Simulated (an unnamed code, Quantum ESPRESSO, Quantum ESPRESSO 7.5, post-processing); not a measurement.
## Thickness dependence of 1T-HfTe2

Wanted: polarisability and band edges of 1T-HfTe2, layer by layer.

Method: plane-wave DFT, PBEsol, GBRV ultrasoft pseudopotentials (geometry by the unnamed code with PAW datasets; geometry under PBE and PBE-D3(BJ)), in Quantum ESPRESSO 7.5.

This is a report of a sequence of runs, with most program output left out.

### 1. Set-up

The cell holds 3 atoms: 2 Te and 1 Hf. Cell: a = 3.970 Å, b = 3.970 Å, c = 20.793 Å, α = 90.0°, β = 90.0°, γ = 120.0°. It derives from HfTe2. Vacuum lies along c.

### 2. Geometry from the unnamed code, 1 layer

A relaxation in the unnamed code fixes the structure of this slab for the runs on it.

Contents of input.yaml:

```yaml
crystal:
  lattice:
    - [3.97, 0.0, 0.0]
    - [-1.985, 3.438120853, 0.0]
    - [0.0, 0.0, 20.7931473299]
  atoms:
    - { symbol: Te, position: [0.6666666667, 0.3333333333, 0.4087885237] }
    - { symbol: Hf, position: [0.0, 0.0, 0.5] }
    - { symbol: Te, position: [0.3333333333, 0.6666666667, 0.5912114763] }
kpoints:
  mp_grid: { grid: [6, 6, 1] }
hamiltonian:
  xc: pbe
scf:
  occupations: { method: fermi_dirac, width: 0.05 }
  convergence: { dr2_threshold: 1.0e-08 }
efield:
  axis: 3
  dipole_correction: true
  ramp_position: 0.97
  ramp_width: 0.04
relax:
  f_tol: 0.01
  cell: { fix: [c, alpha, beta] }
output:
  write_potential: true
  write_density: true
  volumetric_format: npy
```

Run with:

```
> dft run input.yaml --threads 4 --pin off --max-ram 8192MiB --backend cpu --events-out ev --progress --plain --runs-dir out
```

Wall time 7.3 s (4 threads of AMD EPYC 7R32 (Zen 2), shared host); peak memory 0.67 GiB.

The steps of the relaxation:

```
step  energy less that of the first step (eV)  largest force component (eV/Å)  pressure (GPa)  volume (Å³)
   1                                   0.0000                          1.0098           -1.29       283.81
   2                                  -0.0706                          0.7160            0.94       283.51
   3                                  -0.1238                          0.0488           -0.10       284.46
   4                                  -0.1242                          0.0027           -0.01       283.84
  5*                                  -0.1242                          0.0027           -0.01       283.84
```

Relaxation steps marked * repeat the geometry before them on a plane-wave basis chosen anew for their cell, so energy and pressure can jump there.

```csv
cell as run,before,after,change
a (Å),3.970,3.970,+0.0 %
b (Å),3.970,3.970,+0.0 %
```

The atoms that moved most (Å, along periodic axes as changes of fractional coordinates times the final cell, across vacuum about the mean position):

```csv
atom,dx,dy,dz,length
Te1,0.000,0.000,0.120,0.120
Te3,0.000,0.000,-0.120,0.120
```

The relaxed structure:

```xyz
3
Lattice="3.9702 0.0000 0.0000 -1.9851 3.4383 0.0000 0.0000 0.0000 20.7931" Properties=species:S:1:pos:R:3
Te    1.9851    1.1461    8.6197
Hf    0.0000    0.0000   10.3966
Te    0.0000    2.2922   12.1734
```

Read from the output:

| Property | Result |
| --- | --- |
| free energy | -29683.7213 eV |
| energy at zero smearing | -29683.7167 eV |
| smearing term TS | 0.009203 eV |
| Fermi energy | 0.3767 eV |
| symmetry operations | 6 |
| work function of the upper face | 4.734 eV |
| work function of the lower face | 4.734 eV |
| dipole along the normal | 1.34e-6 e·Å |

### 3. Self-consistent run, 1 layer: no field

The zero-field run is the reference. tefield and dipfield are on already, so that all runs share k-points and boundary.

Level of this step: plane-wave DFT, PBEsol, GBRV ultrasoft pseudopotentials (Quantum ESPRESSO 7.5).

Contents of n1.f0.in:

```
&control
  prefix = 'n1.f0'
  outdir = './out'
  pseudo_dir = './pseudo'
  calculation = 'scf'
  tprnfor = .true.
  tefield = .true.
  dipfield = .true.
/
&system
  ibrav = 0
  nat = 3
  ntyp = 2
  ecutwfc = 40
  ecutrho = 200
  occupations = 'smearing'
  smearing = 'fd'
  degauss = 0.004
  edir = 3
  emaxpos = 0.97
  eopreg = 0.04
  eamp = 0.0
  nbnd = 16
/
&electrons
  conv_thr = 1e-09
  mixing_beta = 0.4
  electron_maxstep = 120
  mixing_mode = 'plain'
/
ATOMIC_SPECIES
  Te  127.6000  te_pbesol_v1.uspp.F.UPF
  Hf  178.4900  hf_pbesol_v1.uspp.F.UPF
CELL_PARAMETERS angstrom
  3.97022476308655 0.00000000000000 0.00000000000000
  -1.98511238154328 3.43831550356701 0.00000000000000
  0.00000000000000 0.00000000000000 20.79314732990000
ATOMIC_POSITIONS crystal
  Te  0.666666666667 0.333333333333 0.414545625205
  Hf  -0.000000000000 0.000000000000 0.499999999034
  Te  0.333333333333 0.666666666667 0.585454375761
K_POINTS automatic
  6 6 1 0 0 0
```

Run with:

```
> OMP_NUM_THREADS=1 mpirun -n 4 pw.x -nk 2 -in n1.f0.in > n1.f0.out
```

Read from the output:

| Quantity | Value |
| --- | --- |
| free energy | -2878.5962 eV |
| energy at zero smearing | -2878.5909 eV |
| Fermi energy | -0.7861 eV |
| dipole along the normal | 0 e·Å |
| valence top, on the run's zero | -0.4447 eV |
| conduction bottom, on the run's zero | -0.7955 eV |

By band count these two levels touch or overlap: there is no gap, and they are no band edges.

The run needed 13 iterations to bring the estimated error under 1e-09 Ry; the largest force on any atom, held or free, is 0.33 eV/Å.

### 4. Potential by pp.x, 1 layer

plot_num = 11 writes the bare and Hartree potential. It leaves out exchange and correlation, which fade slowly, so it flattens close to the surface.

Contents of n1.f0.pot.in:

```
&inputpp
  prefix = 'n1.f0'
  outdir = './out'
  filplot = 'n1.f0.pot.dat'
  plot_num = 11
/
```

Run with:

```
> OMP_NUM_THREADS=1 mpirun -n 4 pp.x -in n1.f0.pot.in > n1.f0.pot.out
```

Numbers from this step:

- work function of the upper face: 4.818 eV
- slope of the potential above: 7.40e-5 eV/Å
- upper vacuum line continued to the top atoms, over the Fermi level: 4.818 eV
- work function of the lower face: 4.818 eV
- slope of the potential below: -5.71e-5 eV/Å
- lower vacuum line continued to the bottom atoms, over the Fermi level: 4.818 eV

Electrostatic potential energy of an electron, with the sawtooth; zero at the Fermi level. Table of potential energy, planar mean by z:

z (Å), potential energy, planar mean (eV) and a bar from the least value:
```
      0.0        4.8 #############
      0.5        4.8 #############
      1.0        4.8 #############
      1.5        4.8 #############
      2.0        4.8 #############
      2.5        4.8 #############
      3.0        4.8 #############
      3.5        4.8 #############
      4.0        4.8 #############
      4.5        4.8 #############
      5.0        4.8 #############
      5.5        4.8 #############
      6.0        4.8 #############
      6.5        4.7 #############
      7.0        4.3 ############
      7.5        2.6 ##########
      8.0        6.1 ##############
      8.5       17.6 ##############################
      9.0       11.6 ######################
      9.5       -2.6 ###
     10.0       -4.5 
     10.5       -4.3 
     11.0       -4.2 
     11.5        2.1 #########
     12.0       16.6 #############################
     12.5       14.1 #########################
     13.0        2.4 #########
     13.5        3.6 ###########
     14.0        4.5 ############
     14.5        4.7 #############
     15.0        4.8 #############
     15.5        4.8 #############
     16.0        4.8 #############
     16.5        4.8 #############
     17.0        4.8 #############
     17.5        4.8 #############
     18.0        4.8 #############
     18.5        4.8 #############
     19.0        4.8 #############
     19.5        4.8 #############
     20.0        4.8 #############
     20.5        4.8 #############
```

### 5. SCF with pw.x, 1 layer: field 0.1 V/Å

eamp is the field in Hartree atomic units (1 a.u. = 51.42 V/Å). With dipfield on, it is the field in the vacuum beside an isolated sheet. The run starts from the density of the one before.

n1.f1.in, as its differences from the input of step 3:

```diff
@@ -1,3 +1,3 @@
 &control
-  prefix = 'n1.f0'
+  prefix = 'n1.f1'
   outdir = './out'
@@ -21,3 +21,3 @@
   eopreg = 0.04
-  eamp = 0.0
+  eamp = 0.00194469
   nbnd = 16
@@ -29,2 +29,3 @@
   mixing_mode = 'plain'
+  startingpot = 'file'
 /
```

Run with:

```
> cp -r out/n1.f0.save out/n1.f1.save
> OMP_NUM_THREADS=1 mpirun -n 4 pw.x -nk 2 -in n1.f1.in > n1.f1.out
```

This step gave:

| Quantity | Value |
| --- | --- |
| free energy | -2878.5985 eV |
| energy at zero smearing | -2878.5932 eV |
| Fermi energy | -0.772 eV |
| dipole along the normal | 0.04584 e·Å |
| valence top, on the run's zero | -0.4306 eV |
| conduction bottom, on the run's zero | -0.7814 eV |

By band count these two levels touch or overlap: there is no gap, and they are no band edges.

### 6. Potential by pp.x, 1 layer

Contents of n1.f1.pot.in:

```
&inputpp
  prefix = 'n1.f1'
  outdir = './out'
  filplot = 'n1.f1.pot.dat'
  plot_num = 11
/
```

Run with:

```
> OMP_NUM_THREADS=1 mpirun -n 4 pp.x -in n1.f1.pot.in > n1.f1.pot.out
```

Numbers from this step:

| Quantity | Value |
| --- | --- |
| slope of the potential above | 0.1001 eV/Å |
| upper vacuum line continued to the top atoms, over the Fermi level | 4.693 eV |
| slope of the potential below | 0.09993 eV/Å |
| lower vacuum line continued to the bottom atoms, over the Fermi level | 4.945 eV |

The slope in the vacuum is 0.100 eV/Å for an applied 0.10 V/Å, as it should be.

### 7. Band structure, 1 layer: no field

The density is frozen and the levels are solved along a path.

n1.f0.bands.in, as its differences from the input of step 5:

```diff
@@ -1,7 +1,6 @@
 &control
-  prefix = 'n1.f1'
+  prefix = 'n1.f0.bands'
   outdir = './out'
   pseudo_dir = './pseudo'
-  calculation = 'scf'
-  tprnfor = .true.
+  calculation = 'bands'
   tefield = .true.
@@ -21,3 +20,3 @@
   eopreg = 0.04
-  eamp = 0.00194469
+  eamp = 0.0
   nbnd = 16
@@ -25,7 +24,6 @@
 &electrons
-  conv_thr = 1e-09
+  conv_thr = 1e-07
   mixing_beta = 0.4
   electron_maxstep = 120
-  mixing_mode = 'plain'
-  startingpot = 'file'
+  mixing_mode = 'local-TF'
 /
@@ -42,3 +40,7 @@
   Te  0.333333333333 0.666666666667 0.585454375761
-K_POINTS automatic
-  6 6 1 0 0 0
+K_POINTS crystal_b
+4
+  0.0000000000 0.0000000000 0.0000000000 12
+  0.5000000000 0.0000000000 0.0000000000 12
+  0.3333333333 0.3333333333 0.0000000000 12
+  0.0000000000 0.0000000000 0.0000000000 1
```

Run with:

```
> cp -r out/n1.f0.save out/n1.f0.bands.save
> cp out/n1.f0.xml out/n1.f0.bands.xml
> OMP_NUM_THREADS=1 mpirun -n 4 pw.x -nk 4 -in n1.f0.bands.in > n1.f0.bands.out
```

This step gave:

```
dipole along the normal              : 0 e·Å
valence top, on the run's zero       : -0.4448 eV
conduction bottom, on the run's zero : -0.7957 eV
```

Band numbers count within the set of bands kept for display. Electronic bands along the path, in eV, zero at the Fermi level; # counts the bands kept:

```
  point     #3     #4     #5     #6     #7    #8    #9   #10
      Γ  -2.01  -1.42   0.34   0.34   0.94  0.94  0.99  3.54
halfway  -2.63  -1.95  -1.12  -0.84   0.39  2.06  2.07  3.25
      M  -2.56  -2.16  -1.83  -1.04  -0.01  2.47  2.50  3.44
halfway  -2.65  -2.41  -2.20  -1.91   0.91  2.33  2.40  3.47
      K  -3.62  -2.51  -2.16  -2.16   1.55  2.07  2.07  3.78
halfway  -2.83  -2.06  -1.72  -1.09   1.03  1.50  2.47  3.12
      Γ  -2.01  -1.42   0.34   0.34   0.94  0.94  0.99  3.54
```

By band count these two levels touch or overlap: there is no gap, and they are no band edges.

### 8. Polarisability from the dipole between 0 and 0.1 V/A, 1 layer

This step gave:

| Quantity | Value |
| --- | --- |
| change of slope in the vacuum | 0.09999 eV/Å |
| polarisability a cell | 6.602 Å³ |
| sheet polarisability 4πα/A | 6.078 Å |

Change of the potential energy, second field less first against z:

```csv
z (Å),"change of the potential energy, second field less first (eV)"
0.0,-0.368
0.5,-0.685
1.0,-0.635
1.5,-0.585
2.0,-0.535
2.5,-0.485
3.0,-0.435
3.5,-0.385
4.0,-0.335
4.5,-0.286
5.0,-0.236
5.5,-0.186
6.0,-0.138
6.5,-0.0924
7.0,-0.0529
7.5,-0.0252
8.0,-0.0120
8.5,-0.00678
9.0,-0.00464
9.5,-0.00449
10.0,-0.00326
10.5,9.4e-4
11.0,0.00410
11.5,0.00409
12.0,0.00476
12.5,0.00779
13.0,0.0154
13.5,0.0345
14.0,0.0681
14.5,0.111
15.0,0.158
15.5,0.207
16.0,0.257
16.5,0.307
17.0,0.357
17.5,0.407
18.0,0.457
18.5,0.507
19.0,0.557
19.5,0.607
20.0,0.657
20.5,0.122
```

### 9. Relaxation with the unnamed code, 2 layers

Level of this step: plane-wave DFT, PBE-D3(BJ), unnamed-code PAW (unnamed code).

System of this step: 1T-HfTe2, 2 layers, AA stacking. The cell holds 6 atoms: 4 Te and 2 Hf. Its edges and angles: a = 3.970 Å, b = 3.970 Å, c = 27.886 Å, α = 90.0°, β = 90.0°, γ = 120.0°. It derives from HfTe2. Vacuum lies along c.

input.yaml, the sections that differ from step 2:

```yaml
crystal:
  lattice:
    - [3.97, 0.0, 0.0]
    - [-1.985, 3.438120853, 0.0]
    - [0.0, 0.0, 27.8862946599]
  atoms:
    - { symbol: Te, position: [0.6666666667, 0.3333333333, 0.3048092299] }
    - { symbol: Hf, position: [0.0, 0.0, 0.3728201897] }
    - { symbol: Te, position: [0.3333333333, 0.6666666667, 0.4408311495] }
    - { symbol: Te, position: [0.6666666667, 0.3333333333, 0.5591688505] }
    - { symbol: Hf, position: [0.0, 0.0, 0.6271798103] }
    - { symbol: Te, position: [0.3333333333, 0.6666666667, 0.6951907701] }
hamiltonian:
  xc: pbe
  dispersion: d3bj
# kpoints, scf, efield, relax, output: as in step 2
```

Run with:

```
> dft run input.yaml --threads 4 --pin off --max-ram 8192MiB --backend cpu --events-out ev --progress --plain --runs-dir out
```

Elapsed: 27 s, on 4 threads; peak memory 0.98 GiB; 1.7 min of CPU time.

Relaxation path:

```csv
step,energy less that of the first step (eV),largest force component (eV/Å),pressure (GPa),volume (Å³)
1,0.0000,1.1000,-2.72,380.63
2,-0.2185,0.7615,0.99,371.24
3,-0.3504,0.0670,-0.25,368.40
4,-0.3486,0.1690,0.11,366.79
5,-0.3618,0.0244,-0.02,367.72
6,-0.3627,0.0048,-0.01,367.53
7*,-0.3615,0.0048,0.00,367.53
```

Relaxation steps marked * repeat the geometry before them on a plane-wave basis chosen anew for their cell, so energy and pressure can jump there. Relaxation step 4 was tried and not accepted.

```csv
cell as run,before,after,change
a (Å),3.970,3.901,-1.7 %
b (Å),3.970,3.901,-1.7 %
```

The atoms that moved most (Å, along periodic axes as changes of fractional coordinates times the final cell, across vacuum about the mean position):

| atom | dx | dy | dz | length |
| --- | --- | --- | --- | --- |
| Te1 | 0.000 | 0.000 | 0.329 | 0.329 |
| Te6 | 0.000 | 0.000 | -0.329 | 0.329 |
| Hf5 | 0.000 | 0.000 | -0.231 | 0.231 |
| Hf2 | 0.000 | 0.000 | 0.231 | 0.231 |
| Te4 | 0.000 | 0.000 | -0.119 | 0.119 |
| Te3 | 0.000 | 0.000 | 0.119 | 0.119 |

The relaxed structure:

```xyz
6
Lattice="3.9011 0.0000 0.0000 -1.9505 3.3784 0.0000 0.0000 0.0000 27.8863" Properties=species:S:1:pos:R:3
Te    1.9505    1.1261    8.8294
Hf    0.0000    0.0000   10.6272
Te    0.0000    2.2523   12.4122
Te    1.9505    1.1261   15.4740
Hf    0.0000    0.0000   17.2591
Te    0.0000    2.2523   19.0569
```

This step gave:

| Item | Value |
| --- | --- |
| free energy | -59369.6384 eV |
| energy at zero smearing | -59369.6309 eV |
| smearing term TS | 0.01498 eV |
| Fermi energy | 3.092 eV |
| work function of the upper face | 4.791 eV |
| work function of the lower face | 4.791 eV |
| dipole along the normal | -3.55e-6 e·Å |

### 10. Self-consistent run, 2 layers: no field

Level of this step: plane-wave DFT, PBEsol, GBRV ultrasoft pseudopotentials (Quantum ESPRESSO 7.5).

Contents of n2.f0.in:

```
&control
  prefix = 'n2.f0'
  outdir = './out'
  pseudo_dir = './pseudo'
  calculation = 'scf'
  tprnfor = .true.
  tefield = .true.
  dipfield = .true.
/
&system
  ibrav = 0
  nat = 6
  ntyp = 2
  ecutwfc = 40
  ecutrho = 200
  occupations = 'smearing'
  smearing = 'fd'
  degauss = 0.004
  edir = 3
  emaxpos = 0.97
  eopreg = 0.04
  eamp = 0.0
  nbnd = 28
/
&electrons
  conv_thr = 1e-09
  mixing_beta = 0.4
  electron_maxstep = 120
  mixing_mode = 'plain'
/
ATOMIC_SPECIES
  Te  127.6000  te_pbesol_v1.uspp.F.UPF
  Hf  178.4900  hf_pbesol_v1.uspp.F.UPF
CELL_PARAMETERS angstrom
  3.90109147526916 0.00000000000000 -0.00000000000000
  -1.95054573763458 3.37844432007000 -0.00000000000000
  -0.00000000000000 -0.00000000000000 27.88629465990000
ATOMIC_POSITIONS crystal
  Te  0.666666666667 0.333333333333 0.316622516079
  Hf  0.000000000000 -0.000000000000 0.381090377181
  Te  0.333333333333 0.666666666667 0.445102144298
  Te  0.666666666667 0.333333333333 0.554897855408
  Hf  -0.000000000000 0.000000000000 0.618909622771
  Te  0.333333333333 0.666666666667 0.683377484262
K_POINTS automatic
  6 6 1 0 0 0
```

Run with:

```
> OMP_NUM_THREADS=1 mpirun -n 4 pw.x -nk 2 -in n2.f0.in > n2.f0.out
```

Numbers from this step:

- free energy: -5757.3656 eV
- energy at zero smearing: -5757.3567 eV
- Fermi energy: 1.341 eV
- dipole along the normal: 0 e·Å
- valence top, on the run's zero: 1.938 eV
- conduction bottom, on the run's zero: 1.258 eV

By band count these two levels touch or overlap: there is no gap, and they are no band edges.

### 11. Potential by pp.x, 2 layers

Contents of n2.f0.pot.in:

```
&inputpp
  prefix = 'n2.f0'
  outdir = './out'
  filplot = 'n2.f0.pot.dat'
  plot_num = 11
/
```

Run with:

```
> OMP_NUM_THREADS=1 mpirun -n 4 pp.x -in n2.f0.pot.in > n2.f0.pot.out
```

Read from the output:

* work function of the upper face: 4.873 eV
* slope of the potential above: 7.94e-5 eV/Å
* upper vacuum line continued to the top atoms, over the Fermi level: 4.873 eV
* work function of the lower face: 4.873 eV
* slope of the potential below: -6.21e-5 eV/Å
* lower vacuum line continued to the bottom atoms, over the Fermi level: 4.873 eV

### 12. SCF with pw.x, 2 layers: field 0.1 V/Å

n2.f1.in, as its differences from the input of step 10:

```diff
@@ -1,3 +1,3 @@
 &control
-  prefix = 'n2.f0'
+  prefix = 'n2.f1'
   outdir = './out'
@@ -21,3 +21,3 @@
   eopreg = 0.04
-  eamp = 0.0
+  eamp = 0.00194469
   nbnd = 28
@@ -29,2 +29,3 @@
   mixing_mode = 'plain'
+  startingpot = 'file'
 /
```

Run with:

```
> cp -r out/n2.f0.save out/n2.f1.save
> OMP_NUM_THREADS=1 mpirun -n 4 pw.x -nk 2 -in n2.f1.in > n2.f1.out
```

Read from the output:

```
free energy                          : -5757.3702 eV
energy at zero smearing              : -5757.3613 eV
Fermi energy                         : 1.355 eV
dipole along the normal              : 0.09246 e·Å
valence top, on the run's zero       : 1.953 eV
conduction bottom, on the run's zero : 1.273 eV
```

By band count these two levels touch or overlap: there is no gap, and they are no band edges.

### 13. Electrostatic potential, 2 layers

Contents of n2.f1.pot.in:

```
&inputpp
  prefix = 'n2.f1'
  outdir = './out'
  filplot = 'n2.f1.pot.dat'
  plot_num = 11
/
```

Run with:

```
> OMP_NUM_THREADS=1 mpirun -n 4 pp.x -in n2.f1.pot.in > n2.f1.pot.out
```

Read from the output:

```
slope of the potential above                                          : 0.1001 eV/Å
upper vacuum line continued to the top atoms, over the Fermi level    : 4.750 eV
slope of the potential below                                          : 0.09992 eV/Å
lower vacuum line continued to the bottom atoms, over the Fermi level : 4.997 eV
```

The slope in the vacuum is 0.100 eV/Å for an applied 0.10 V/Å, as it should be.

### 14. Bands along a path, 2 layers: no field

n2.f0.bands.in, as its differences from the input of step 12:

```diff
@@ -1,7 +1,6 @@
 &control
-  prefix = 'n2.f1'
+  prefix = 'n2.f0.bands'
   outdir = './out'
   pseudo_dir = './pseudo'
-  calculation = 'scf'
-  tprnfor = .true.
+  calculation = 'bands'
   tefield = .true.
@@ -21,3 +20,3 @@
   eopreg = 0.04
-  eamp = 0.00194469
+  eamp = 0.0
   nbnd = 28
@@ -25,7 +24,6 @@
 &electrons
-  conv_thr = 1e-09
+  conv_thr = 1e-07
   mixing_beta = 0.4
   electron_maxstep = 120
-  mixing_mode = 'plain'
-  startingpot = 'file'
+  mixing_mode = 'local-TF'
 /
@@ -45,3 +43,7 @@
   Te  0.333333333333 0.666666666667 0.683377484262
-K_POINTS automatic
-  6 6 1 0 0 0
+K_POINTS crystal_b
+4
+  0.0000000000 0.0000000000 0.0000000000 12
+  0.5000000000 0.0000000000 0.0000000000 12
+  0.3333333333 0.3333333333 0.0000000000 12
+  0.0000000000 0.0000000000 0.0000000000 1
```

Run with:

```
> cp -r out/n2.f0.save out/n2.f0.bands.save
> cp out/n2.f0.xml out/n2.f0.bands.xml
> OMP_NUM_THREADS=1 mpirun -n 4 pw.x -nk 4 -in n2.f0.bands.in > n2.f0.bands.out
```

Numbers from this step:

```
dipole along the normal              : 0 e·Å
valence top, on the run's zero       : 1.938 eV
conduction bottom, on the run's zero : 1.258 eV
```

Band numbers count within the set of bands kept for display. Electronic bands along the path, in eV, zero at the Fermi level; # counts the bands kept:

```csv
point,#9,#10,#11,#12,#13,#14,#15,#16
Γ,0.44,0.44,0.60,0.60,0.91,1.06,1.06,1.08
halfway,-1.41,-0.80,-0.80,-0.62,0.39,0.51,1.97,2.20
M,-2.02,-1.43,-1.03,-0.79,-0.08,0.06,2.73,2.74
halfway,-2.32,-2.04,-1.98,-1.65,0.83,1.15,2.51,2.59
K,-2.30,-2.30,-2.03,-2.03,1.72,1.80,1.96,1.96
halfway,-1.69,-1.66,-1.22,-0.89,1.03,1.18,1.55,1.78
Γ,0.44,0.44,0.60,0.60,0.91,1.06,1.06,1.08
```

By band count these two levels touch or overlap: there is no gap, and they are no band edges.

(Part 1 of 2 ends here.)

[Logs are printed without paths, hosts, clocks, repeated set-up lines and the standing remarks that a program may print on its own settings, such as how far it seeks lower states.]

[Hosts, paths, dates, database ids (printed as entryN), source tags and the programs' standing remarks are cut or masked in the printed files.]

[Maps of the electrostatic potential energy from the unnamed code leave out the sawtooth potential of an applied field or a dipole correction, so their vacuum need not be flat; planar profiles and work functions include it.]
